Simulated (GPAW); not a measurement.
## Te K ELNES/XANES of zinc-blende (ZnTe)₁₋ₓ(CdTe)ₓ at x = 0.75 from DFT

Aim: the Te K edge in zinc-blende (ZnTe)₁₋ₓ(CdTe)ₓ at x = 0.75, one member of a composition series.

Program: GPAW 26.7.0. Level of theory: X-ray absorption from dipole matrix elements to empty bands, plane-wave PAW LDA. Results are calculated unless marked as measured.

**1. Starting point**

The cell holds 16 atoms: 6 Cd, 8 Te and 2 Zn. Cell: a = 9.032 Å, b = 9.032 Å, c = 9.032 Å, α = 60.0°, β = 60.0°, γ = 60.0°. 16-atom zinc-blende cell, 6 of 8 Zn sites taken by Cd at random, lattice constants typed for the ends and interpolated (Vegard).

**2. Relaxation**

Bond lengths around the absorber set the edge shape, so the atoms are relaxed before any spectrum.

File relax.py:

```python
import numpy as np
from ase import Atoms
from ase.parallel import parprint, paropen
from gpaw import GPAW, PW, FermiDirac, Mixer, MixerDif, setup_paths
from ase.optimize import BFGS

atoms = Atoms('CdTeZnTeCdTeCdTeCdTeCdTeCdTeZnTe',
    cell=[[0, 6.38675, 6.38675],
     [6.38675, 0, 6.38675],
     [6.38675, 6.38675, 0]],
    scaled_positions=[[0.000847, 0.998214, 0.999197],
     [0.123727, 0.123594, 0.12196],
     [0.997405, 0.000538, 0.499952],
     [0.129315, 0.126208, 0.625191],
     [0.994196, 0.497891, 0.001059],
     [0.12642, 0.626775, 0.127421],
     [0.001057, 0.500781, 0.501955],
     [0.125991, 0.625177, 0.62743],
     [0.497815, 0.998677, 0.001068],
     [0.623926, 0.125175, 0.123626],
     [0.500118, 0.002105, 0.504384],
     [0.622653, 0.12764, 0.622636],
     [0.500746, 0.500193, 0.001367],
     [0.627066, 0.624975, 0.125487],
     [0.499157, 0.497091, 0.500425],
     [0.62579, 0.621778, 0.622977]],
    pbc=True)
atoms.calc = GPAW(legacy_gpaw=True, mode=PW(400, force_complex_dtype=True), xc='LDA', setups={},
    kpts={'size': (3, 3, 3), 'gamma': True}, occupations=FermiDirac(0.08),
    charge=0, mixer=Mixer(0.1, 5, 50), maxiter=150,
    convergence={'density': 0.0001, 'eigenstates': 1e-6}, txt='relax.txt')
steps = []
opt = BFGS(atoms, logfile='-')
opt.attach(lambda: steps.append([atoms.get_potential_energy(), float(np.linalg.norm(atoms.get_forces(), axis=1).max())]))
done = opt.run(fmax=0.05, steps=30)
out = dict(done=bool(done), steps=steps, frac=atoms.get_scaled_positions().tolist())
import json
with paropen('out.json', 'w') as f:
    json.dump(out, f)
```

Command:

```
OMP_NUM_THREADS=1 mpirun -n 4 gpaw python relax.py
```

Numbers of over 12 decimals in the logs are rounded to 6 here.

The program printed:

```text
Input parameters:
  convergence: {density: 0.0001,
                eigenstates: 1e-06}
  kpts: {gamma: True,
         size: (3, 3, 3)}
  maxiter: 150
  mixer: {backend: pulay,
          beta: 0.1,
          method: separate,
          nmaxold: 5,
          weight: 50}
  mode: {ecut: 400.0,
         force_complex_dtype: True,
         name: pw}
  occupations: {fixmagmom: False,
                name: fermi-dirac,
[...]
14 Zn    0.01188    0.00768   -0.00794
 15 Te   -0.00274    0.01133    0.00558
Step     Time          Energy          fmax
BFGS:    0 03:23:26      -49.804210        0.968346
BFGS:    1 03:24:21      -49.872387        0.872719
BFGS:    2 03:25:37      -50.138718        0.142281
BFGS:    3 03:26:08      -50.140536        0.148772
BFGS:    4 03:27:15      -50.133571        0.258841
BFGS:    5 03:28:14      -50.146401        0.076535
BFGS:    6 03:28:54      -50.147471        0.046097
[key lines of the parts left out:]
Converged after 5 iterations.
Dipole moment: (-33.289481, -33.384622, -36.678977) |e|*Ang
Free energy:    -50.147471
Fermi level: 3.84050
```

Run time: 7.5 min. Hardware: 4 MPI ranks of Arm Neoverse V1, shared host; peak memory 0.43 GiB; 30 min of CPU time.

In 6 steps the energy fell by 343 meV (energies extrapolated to zero smearing) and the largest force to 0.046 eV/Å. Atom 4 (Te; the text counts from 1, the script from 0) is among those that moved most, by 0.15 Å.

**3. Ground state of the crystal**

The ground state comes first: it tells whether the system has a gap, which decides how the excited electron is treated.

File scf.py:

```python
import numpy as np
from ase import Atoms
from ase.parallel import parprint, paropen
from gpaw import GPAW, PW, FermiDirac, Mixer, MixerDif, setup_paths
from gpaw.test import gen
setup_paths.insert(0, '.')
gen('Te', name='nch1s', xcname='LDA', corehole=(1, 0, 0), write_xml=True)
from gpaw.mpi import world
world.barrier()

atoms = Atoms('CdTeZnTeCdTeCdTeCdTeCdTeCdTeZnTe',
    cell=[[0, 6.38675, 6.38675],
     [6.38675, 0, 6.38675],
     [6.38675, 6.38675, 0]],
    scaled_positions=[[0.9995858, 0.9993207, 0.998461],
     [0.1185732, 0.1190305, 0.1397102],
     [0.9998872, 0.0012961, 0.4995852],
     [0.1207426, 0.1206444, 0.619554],
     [0.9993397, 0.4986547, 0.0006729],
     [0.1253779, 0.6236999, 0.1257986],
     [0.0002497, 0.5010012, 0.5027358],
     [0.1339118, 0.6351899, 0.6171954],
     [0.4982858, 0.0002274, 0.9992462],
     [0.6242473, 0.1248421, 0.1253439],
     [0.5014955, 0.9985212, 0.501801],
     [0.6342815, 0.1344555, 0.6165853],
     [0.5014444, 0.5006615, 0.9988516],
     [0.6188772, 0.6201695, 0.1405459],
     [0.4991529, 0.4996074, 0.5002878],
     [0.6203142, 0.6192497, 0.6202287]],
    pbc=True)
atoms.calc = calc = GPAW(legacy_gpaw=True, mode=PW(400, force_complex_dtype=True), xc='LDA', setups={1: 'nch1s'},
    kpts={'size': (2, 2, 2), 'gamma': True}, occupations=FermiDirac(0.05),
    charge=0, mixer=Mixer(0.1, 5, 50), maxiter=150,
    convergence={'density': 0.0001, 'eigenstates': 1e-6}, txt='scf.txt')
energy = atoms.get_potential_energy() + calc.get_reference_energy()
ef = calc.get_fermi_level()
out = dict(energy=energy, fermi=ef, forces=atoms.get_forces().tolist())
parprint(f'all-electron energy {energy:.4f} eV, Fermi level {ef:.4f} eV')
ev = np.array([[calc.get_eigenvalues(k, s) for k in range(len(calc.get_ibz_k_points()))] for s in range(calc.get_number_of_spins())])
out['homo'], out['lumo'], out['counts'] = ev[ev < ef].max(), ev[ev > ef].min(), sorted(set((ev < ef).sum((0, 2)).tolist()))
out['filled'] = (ev[:, 0] < ef).sum(1).tolist()
import json
with paropen('out.json', 'w') as f:
    json.dump(out, f)
```

Command:

```
OMP_NUM_THREADS=1 mpirun -n 4 gpaw python scf.py
```

The program printed:

```text
Input parameters:
  convergence: {density: 0.0001,
                eigenstates: 1e-06}
  kpts: {gamma: True,
         size: (2, 2, 2)}
  maxiter: 150
  mixer: {backend: pulay,
          beta: 0.1,
          method: separate,
          nmaxold: 5,
          weight: 50}
  mode: {ecut: 400.0,
         force_complex_dtype: True,
         name: pw}
  occupations: {fixmagmom: False,
                name: fermi-dirac,
                width: 0.05}
  setups: {1: nch1s}

Initialize ...

[... PAW data sets ...]

Reference energy: -2486891.572465  # eV

Spin-paired calculation

[... convergence settings ...]
Symmetries present (total): 1
  [... symmetry matrices ...]

8 k-points: 2 x 2 x 2 Monkhorst-Pack grid + [1/4,1/4,1/4]
8 k-points in the irreducible part of the Brillouin zone
       k-points in crystal coordinates                weights
   0:     0.00000000    0.00000000    0.00000000          1/8
   1:     0.00000000    0.00000000    0.50000000          1/8
   2:     0.00000000    0.50000000    0.00000000          1/8
   3:     0.00000000    0.50000000    0.50000000          1/8
   4:     0.50000000    0.00000000    0.00000000          1/8
   5:     0.50000000    0.00000000    0.50000000          1/8
   6:     0.50000000    0.50000000    0.00000000          1/8
   7:     0.50000000    0.50000000    0.50000000          1/8

Wave functions: Plane wave expansion
  Cutoff energy: 400.000 eV
  Number of coefficients (min, max): 9409, 9438
  Pulay-stress correction: 0.000000 eV/Ang^3 (de/decut=0.000000)
  Using FFTW library
  Wavefunction extrapolation:
    Improved wavefunction reuse through dual PAW basis

Occupation numbers: Fermi-Dirac:
  width: 0.0500  # eV

Eigensolver
   Davidson(niter=2)

Densities:
  Coarse grid: 42*42*42 grid
  Fine grid: 84*84*84 grid
  Total Charge: 0.000000

Density mixing:
  Method: separate
  Backend: pulay
  Linear mixing parameter: 0.1
  old densities: 5
  Width of damping distribution: 1.1
  Damping of long wavelength oscillations: 50

[... Hamiltonian set-up ...]
Number of atoms: 16
Number of atomic orbitals: 104
Number of bands in calculation: 91
Number of valence electrons: 144
Bands to converge: occupied

... initialized

Initializing position-dependent things.

Density initialized from atomic densities
Creating initial wave functions:
  91 bands from LCAO basis set

                                         Cd

              Cd             Cd

                          Te   Cd
                ZTe
                      Zn
                   Te

         Te            CdTe

               Te
                    Cd
                 Te

       Te

Atomic positions and initial magnetic moments

Positions:
   0 Cd    12.759332   12.761025   12.766516    ( 0.0000,  0.0000,  0.0000)
   1 Te     1.652512    1.649592    1.517515    ( 0.0000,  0.0000,  0.0000)
   2 Zn     3.199004    9.576755    6.394307    ( 0.0000,  0.0000,  0.0000)
   3 Te     4.727462    4.728089    1.541678    ( 0.0000,  0.0000,  0.0000)
   4 Cd     3.189081    6.386830    9.567316    ( 0.0000,  0.0000,  0.0000)
   5 Te     4.786860    1.604202    4.784173    ( 0.0000,  0.0000,  0.0000)
   6 Cd     6.410617    3.212443    3.201364    ( 0.0000,  0.0000,  0.0000)
[...]
13 Te     4.858499    4.850245    7.913482    ( 0.0000,  0.0000,  0.0000)
  14 Zn     6.386081    6.383178    6.378832    ( 0.0000,  0.0000,  0.0000)
  15 Te     7.916239    7.923037    7.916785    ( 0.0000,  0.0000,  0.0000)

Unit cell:
           periodic     x           y           z      points  spacing
  1. axis:    yes    0.000000    6.386750    6.386750    42     0.1756
  2. axis:    yes    6.386750    0.000000    6.386750    42     0.1756
  3. axis:    yes    6.386750    6.386750    0.000000    42     0.1756

  Lengths:   9.032228   9.032228   9.032228
  Angles:   60.000000  60.000000  60.000000

Effective grid spacing dv^(1/3) = 0.1916

iter:   1   -51.053821
iter:   2   -50.695077   -1.09  -1.28
iter:   3   -49.674913   -1.47  -1.34
iter:   4   -49.675575   -2.43  -1.59
iter:   5   -49.878624   -1.90  -1.66
iter:   6   -49.596154   -2.36  -2.07
iter:   7   -49.588487   -2.84  -2.57
iter:   8   -49.587833c  -4.50  -3.01
iter:   9   -49.587675c  -4.65  -3.26
iter:  10   -49.587483c  -4.92  -3.33
iter:  11   -49.587450c  -5.64  -3.50
iter:  12   -49.587451c  -6.33c -3.96
iter:  13   -49.587432c  -6.30c -3.96
iter:  14   -49.587431c  -6.75c -4.08c

Converged after 14 iterations.

Dipole moment: (-33.146760, -33.241710, -36.540540) |e|*Ang

Energy contributions relative to reference atoms: (reference = -2486891.572465)

Kinetic:       +118.248138
Potential:     -107.472831
External:        +0.000000
XC:             -62.512539
Entropy (-ST):   -0.001263
Local:           +2.150433
SIC:             +0.000000
--------------------------
Free energy:    -49.588062
Extrapolated:   -49.587431

Showing only first 2 kpts
 Kpt  Band  Eigenvalues  Occupancy
  0    70      3.52069    1.99568
  0    71      3.54999    1.99225
  0    72      4.06885    0.01588
  0    73      5.07913    0.00000

  1    70      3.16210    2.00000
  1    71      3.16821    2.00000
  1    72      5.12338    0.00000
  1    73      5.54415    0.00000

Fermi level: 3.82746

Gap: 0.519 eV
Transition (v -> c):
  (s=0, k=0, n=71, [0.00, 0.00, 0.00]) -> (s=0, k=0, n=72, [0.00, 0.00, 0.00])
No difference between direct/indirect transitions

Forces in eV/Ang:
  0 Cd    0.00218    0.01309    0.03851
  1 Te    0.00847    0.00765   -0.00427
  2 Zn    0.00128    0.01207   -0.01691
  3 Te   -0.01213   -0.00381   -0.00298
  4 Cd   -0.01989   -0.03638   -0.00423
  5 Te    0.01224    0.00366    0.00255
  6 Cd    0.00107    0.01443   -0.01194
[...]
13 Te   -0.00648    0.01540    0.01172
 14 Zn    0.01174    0.00800   -0.00836
 15 Te   -0.00878   -0.00148   -0.00009
Scalar-relativistic atomic LDA calculation for Te (Tellurium, Z=52)
Core hole in 1s state (1s occupation: 2.0)
750 radial gridpoints.
|------------------------------------------------|
|------------------------------------------------|
[... the atom generator's iteration count ...]

Energy contributions:
-------------------------
Kinetic:    +7100.534129
XC:          -169.800295
Potential: -13716.036721
-------------------------
Total:      -6785.302887

state      eigenvalue         ekin         rmax
-----------------------------------------------
1s^2.0 : -1159.499364  1477.979927        0.018
2s^2.0 :  -177.914127   308.802860        0.102
2p^6.0 :  -159.964965   291.747787        0.081
3s^2.0 :   -35.388430    89.168305        0.293
3p^6.0 :   -29.529919    82.706717        0.286
3d^10.0:   -20.591878    75.475207        0.238
4s^2.0 :    -6.020315    25.005627        0.701
4p^6.0 :    -4.197418    21.412968        0.737
4d^10.0:    -1.532718    15.146638        0.811
5s^2.0 :    -0.563619     3.926703        1.785
5p^4.0 :    -0.224650     2.336002        2.157
-----------------------------------------------
(units: Bohr and Hartree)

Generating PAW setup
Kinetic energy of the core from tauc = 7301.608833
Cutoffs:
rc(s)=2.230
rc(p)=2.260
rc(d)=2.340
rc(vbar)=2.160
rc(comp)=2.160
rc(nct)=2.340

Kinetic energy of the core states: 7083.336716
Charge: 0.0
Core electrons: 46.0
Valence electrons: 6.0
Pseudo-core charge: 1.904437
Shape function alpha=2.143
Pseudo-electron charge 8.604208
state    eigenvalue         norm
--------------------------------
5s(2) :    -0.563619     1.261507
*s    :     0.436381
5p(4) :    -0.224650     1.044190
*p    :     0.775350
*d    :     0.000000
--------------------------------

Diagonalizing with gridspacing h=0.050

state   all-electron     PAW
-------------------------------
5s:      -0.563619    -0.566817
5p:      -0.224650    -0.225887
*d:                    0.033165
*f:                    0.071329
-------------------------------
all-electron energy -2486941.1599 eV, Fermi level 3.8275 eV
```

The job ended after 60 s (4 MPI ranks; peak memory 0.39 GiB).

The mesh shows a gap of 0.52 eV. The excited electron is kept all the same, so that all members of the series, with or without a gap, are treated alike.

**4. Cell without a hole, the energy reference**

The photon energy needs a difference of total energies, so the cell and mesh of the coming hole run are first run without a hole.

Changes to scf.py since step 3:

```diff
@@ -32,3 +32,3 @@
 atoms.calc = calc = GPAW(legacy_gpaw=True, mode=PW(400, force_complex_dtype=True), xc='LDA', setups={1: 'nch1s'},
-    kpts={'size': (2, 2, 2), 'gamma': True}, occupations=FermiDirac(0.05),
+    kpts={'size': (3, 3, 3), 'gamma': True}, occupations=FermiDirac(0.02),
     charge=0, mixer=Mixer(0.1, 5, 50), maxiter=150,
```

The program printed:

```text
Input parameters:
  convergence: {density: 0.0001,
                eigenstates: 1e-06}
  kpts: {gamma: True,
         size: (3, 3, 3)}
  maxiter: 150
  mixer: {backend: pulay,
          beta: 0.1,
          method: separate,
          nmaxold: 5,
          weight: 50}
  mode: {ecut: 400.0,
         force_complex_dtype: True,
         name: pw}
  occupations: {fixmagmom: False,
                name: fermi-dirac,
[...]
5s(2) :    -0.563619     1.261507
*s    :     0.436381
5p(4) :    -0.224650     1.044190
*p    :     0.775350
*d    :     0.000000
--------------------------------

Diagonalizing with gridspacing h=0.050

state   all-electron     PAW
-------------------------------
5s:      -0.563619    -0.566817
5p:      -0.224650    -0.225887
*d:                    0.033165
*f:                    0.071329
-------------------------------
all-electron energy -2486941.7192 eV, Fermi level 3.7953 eV
[key lines of the parts left out:]
Converged after 13 iterations.
Dipole moment: (-33.287719, -33.382609, -36.676956) |e|*Ang
Free energy:    -50.146737
Fermi level: 3.79529
```

The job ended after 1.8 min (4 MPI ranks; peak memory 0.42 GiB).

Reference energy: -2486941.719 eV with the cores included.

(Continued in part 2 of 3.)

[Banner, clock and machine lines of the logs are left out without a mark of their own.]

[Logs are printed without paths, hosts, clocks, repeated set-up lines and the standing remarks that a program may print on its own settings, such as how far it seeks lower states.]

[Hosts, paths, dates, database ids (printed as entryN), source tags and the programs' standing remarks are cut or masked in the printed files.]

[Lists of maxima count a maximum above −3 eV only where it reaches 4 % of the highest in the window and stands out from its surroundings by 2 % of it (1.5 % where it reaches 55 %); shoulders and weaker maxima are passed over, and of the rest the first, up to two pre-edge ones and the few strongest are named.]
